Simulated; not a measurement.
# Quasiparticle gap of CF/CF (chair multilayer), part 2 of 2

Wanted: the fundamental gap of CF/CF (chair multilayer) with a many-body correction, and what it costs.

PBEsol, then G0W0 on it, plane waves, PAW. Known limits of the many-body steps: not at the basis limit; coarse mesh for a sheet.

So far. Step 3 (Bands along the symmetry lines): The gap is direct, at Γ.

### 4. One-shot GW

Now the one-shot GW correction: screening in the RPA, then the self-energy of the levels asked for. This step takes PAW set soft_1 files.

This step: G0W0 on PBEsol, plane waves, PAW; PAW set soft_1.

input.yaml

```yaml
crystal:
  lattice:
    - [2.5775015896, 0.0, 0.0]
    - [-1.2887507948, 2.2321818549, 0.0]
    - [0.0, 0.0, 41.4]
  atoms:
    - { symbol: C, position: [0.3333333333, 0.6666666667, 0.4351257723] }
    - { symbol: C, position: [0.6666666667, 0.3333333333, 0.4232115831] }
    - { symbol: F, position: [0.3333333333, 0.6666666667, 0.4680534091] }
    - { symbol: F, position: [0.6666666667, 0.3333333333, 0.3902764322] }
    - { symbol: C, position: [0.3333333333, 0.6666666667, 0.5767884169] }
    - { symbol: C, position: [0.6666666667, 0.3333333333, 0.5648742277] }
    - { symbol: F, position: [0.3333333333, 0.6666666667, 0.6097235678] }
    - { symbol: F, position: [0.6666666667, 0.3333333333, 0.5319465909] }
  periodic: [true, true, false]
kpoints:
  mp_grid: { grid: [6, 6, 1] }
hamiltonian:
  xc: pbesol
  pseudopotentials: { kind: paw, paw: { folder: soft_1 }, xc_functional: pbe }
scf:
  occupations: { method: fixed }
  convergence: { dr2_threshold: 1.0e-10 }
gw:
  n_empty_bands: 191
  ecut_chi: 50.0
  qp_bands: [v2, c2]
  qp_kpoints: band_edges
  screening: { model: contour_deformation }
```

Command:

```sh
dft run input.yaml --threads 8 --pin off --max-ram 17510MiB --backend cpu --events-out ev --progress --plain --runs-dir out
```

Numbers of over 12 decimals in the logs are rounded to 6 here.

The program printed:

```text
[...]
Crystal: 8 atoms, lattice volume = 238.193 Å³
Basis set: ecut = 420 eV, 4765 PW (Γ)
Bands: 30, of which v1, the nominal top of the filled ones, is band 22 counted from 1 (21 counted from 0)
Symmetry: 12 space group operations
[...]
k-points: 7 of 36
[...]
SCF iter   1: F=—  HF=-4186.005816 eV  |F-HF|=—  |Δ(HF+E_count)|=         —  Δρ=6.63e-2  dr2=4.54e0  ethr=3.10e-3  ⟨swp⟩=6.4  Hψ=1165  notcnv=0  defer=40
[...]
SCF iter  11: F=-4184.542857 eV  HF=-4184.542857 eV  |F-HF|=1.74e-10  |Δ(HF+E_count)|=  9.11e-10  Δρ=1.86e-7  dr2=3.28e-11  ethr=1.00e-12  ⟨swp⟩=17.6  Hψ=1561  notcnv=0
SCF 1 converged in 11 iterations: F = -4184.542857 eV  dr2 = 3.28e-11
[...]
G₀W₀ screening: q 1/7
[... further progress lines ...]
SCF converged after 11 iterations
Free energy (F): -4184.542857 eV
[...]
Internal energy: -4184.542857 eV  (E = F + TS)
E sigma→0 (E₀):  -4184.542857 eV
Fermi energy:    -7.568480 eV
[...]
--- Band table (eV; the first three rows and the last of 7) ---
  k-point 0: bands = [... 18 lower, -7.5757, -7.5757, -7.5685, -7.5685, -4.6156, -4.3298, -0.1815, -0.1725, ... 4 higher]
  k-point 1: bands = [... 18 lower, -9.0614, -9.0467, -8.1339, -8.1201, -3.5105, -3.2674, 0.0088 (0.0088°), 0.0925 (0.0925°), ... 4 higher]
  k-point 2: bands = [... 18 lower, -11.0626, -11.0181, -8.8268, -8.8020, -2.5277, -2.4491, 0.6458, 0.7837, ... 4 higher]
  k-point 6: bands = [... 18 lower, -11.3439, -11.3439, -10.7652, -10.6857, 1.3848, 1.3848, 1.4458, 1.4458, ... 4 higher]
  ° read free of the cell's end (the report's vacuum.weakly_bound_levels)
  °? not known for the slab's own: over its row's bound_up_to_ev there, or no deeper under its free states than its continued_xc_part_ev in size
--- G₀W₀: contour deformation, 6 samples at zero and on the imaginary axis and 2 off it, 36 q-points, 191 empty bands' worth ---
  eigenvalues of the whole cell's RPA ε∞ on this k-mesh (on a slab, of 1 + 4πα/V) = 1.1628, 1.6213, 1.6213; static W/v taken at q = 0 is 0.692374
  gw.qp_kpoints: band_edges: 4 of 7 stored k-points solved, in 1 pass; an edge of the gap read off the rows below is read off those points alone
    valence top: of the k-points left out ik 4 came nearest to being solved in a further pass, in band 22 (counted from 1, as in the quasiparticle table): it holds the edge there only if its correction is more favourable than any solved in that band by at least 1.580 eV; those differ by 0.686 eV
    conduction bottom: of the k-points left out ik 4 came nearest to being solved in a further pass, in band 23 (counted from 1, as in the quasiparticle table): it holds the edge there only if its correction is more favourable than any solved in that band by at least 2.569 eV; those differ by 0.154 eV
    ik  band        ε_KS         Σx   Σc(E_QP)       V_xc       Z   E_QP_lin       E_QP  E_QP is
     0    21     -7.5685   -25.6115     3.3448   -21.0441  0.8340    -8.8042    -8.7911  root
     0    22     -7.5685   -25.6115     3.3448   -21.0441  0.8340    -8.8042    -8.7911  root
     0    23     -4.6156   -11.0778    -3.5490   -16.7521  0.8525    -2.4453    -2.4903  root
     0    24     -4.3298   -11.5536    -3.5868   -17.3767  0.8493    -2.0382    -2.0936  root
     1    21     -8.1339   -26.8737     3.7560   -21.6362  0.8296    -9.6370    -9.6154  root
     1    22     -8.1201   -26.9260     3.7624   -21.6814  0.8296    -9.6239    -9.6022  root
     1    23     -3.5105   -11.4751    -3.6670   -17.4004  0.8476    -1.1940    -1.2522  root
     1    24     -3.2674   -11.7890    -3.7216   -17.8642  0.8449    -0.8430    -0.9139  root
     2    21     -8.8268   -28.5006     4.3195   -22.3759  0.8237   -10.6693   -10.6320  root
     2    22     -8.8020   -28.5761     4.3270   -22.4441  0.8238   -10.6441   -10.6069  root
     2    23     -2.5277   -10.3591    -3.9125   -16.5509  0.8449    -0.1863    -0.2485  root
     2    24     -2.4491   -10.3977    -3.9303   -16.6259  0.8442    -0.0863    -0.1513  root
     3    21     -9.0786   -28.9931     4.5085   -22.5745  0.8216   -11.0326   -10.9887  root
     3    22     -9.0494   -29.0756     4.5157   -22.6514  0.8217   -11.0017   -10.9580  root
     3    23     -2.2388    -8.8781    -4.0515   -15.1037  0.8468    -0.0109    -0.0647  root
     3    24     -2.2122    -8.8926    -4.0555   -15.1255  0.8466     0.0197    -0.0348  root
```

Wall time 16 s (8 threads of Arm Neoverse V1, shared host); peak memory 1.4 GiB.

Numbers from this step:

* bands summed: 213
* plane waves in the screening matrix: 233
* q-points in the mesh: 36
* G0W0 gap on the mesh: 6.301 eV
* k of the valence top: 0, 0, 0
* k of the conduction bottom: 0, 0, 0
* starting gap on the mesh: 2.953 eV
* Z at the valence top: 0.8340
* Z at the conduction bottom: 0.8525
* least direct G0W0 gap on the computed points: 6.301 eV

The gap on the mesh goes from 2.95 eV to 6.30 eV, a correction of +3.35 eV. Between the two edge states, bare exchange in place of the xc potential would open the gap by 10.24 eV, and correlation takes back 6.89 eV.

Limits: finite bands, cutoff and mesh; coarse mesh for a sheet. v1 is the top filled band, c1 the lowest empty one. The levels before and after the correction (eV, zero at the valence-band top of each column):

```tsv
	conduction bottom	valence top
Kohn-Sham	2.95	0.00
G0W0	6.30	0.00
```

```tsv
	level	occupation	energy (eV)
Kohn-Sham	Γ v2-v1	2	0.000
Kohn-Sham	Γ c1	0	2.953
Kohn-Sham	Γ c2	0	3.239
G0W0	Γ v2-v1	2	0.000
G0W0	Γ c1	0	6.301
G0W0	Γ c2	0	6.697
```

How the two edges are built up, in eV (the quasiparticle level is the starting level plus Σx plus Σc less Vxc):

```tsv
run	edge	start	Σx	Σc	Vxc	Z	QP
G0W0	valence top	-7.57	-25.61	3.34	-21.04	0.83	-8.79
G0W0	conduction bottom	-4.62	-11.08	-3.55	-16.75	0.85	-2.49
```

### 5. Results

```
PBEsol gap           : 2.95 eV, direct
G0W0 gap on the mesh : 6.30 eV, from k = Γ to k = Γ
GW settings          : 6×6×1 mesh, 191 empty bands, screening to 50 eV, PAW set soft_1 files
known limits         : not at the basis limit; coarse mesh for a sheet
```

In words: The correction moves the gap on the mesh from 2.95 eV to 6.30 eV (+3.35 eV): the valence edge shifts by −1.22 eV and the conduction edge by +2.13 eV on the run's own scale; in a sheet such absolute shifts are far from their band limit. Z is 0.83 and 0.85 at the edges, as usual for well-defined quasiparticles. The GW step took 16 s, about 7.4 times the 2.1 s of the PBEsol step. The run is at finite bands, cutoff and mesh; with a second rung (102 bands and 28 eV gave 6.68 eV, 213 bands and 50 eV 6.30 eV), a line in one over the bands estimates the limit at 5.95 eV on this mesh. The mesh in the plane is coarse for a sheet; gap and any exciton binding can still move on denser ones.

[Paths, hosts, dates, memory and timing lines, banners, echoed tables and standing remarks are left out of the program output.]

[Logs are printed without paths, hosts, clocks, repeated set-up lines and the standing remarks that a program may print on its own settings, such as how far it seeks lower states.]

[Runs of the session that timed out or met a known fault of the program may be left out.]

[Cells called generated may have been cut or substituted from an entry of the Crystallography Open Database or the Materials Project.]

[Hosts, paths, dates, database ids (printed as entryN), source tags and the programs' standing remarks are cut or masked in the printed files.]
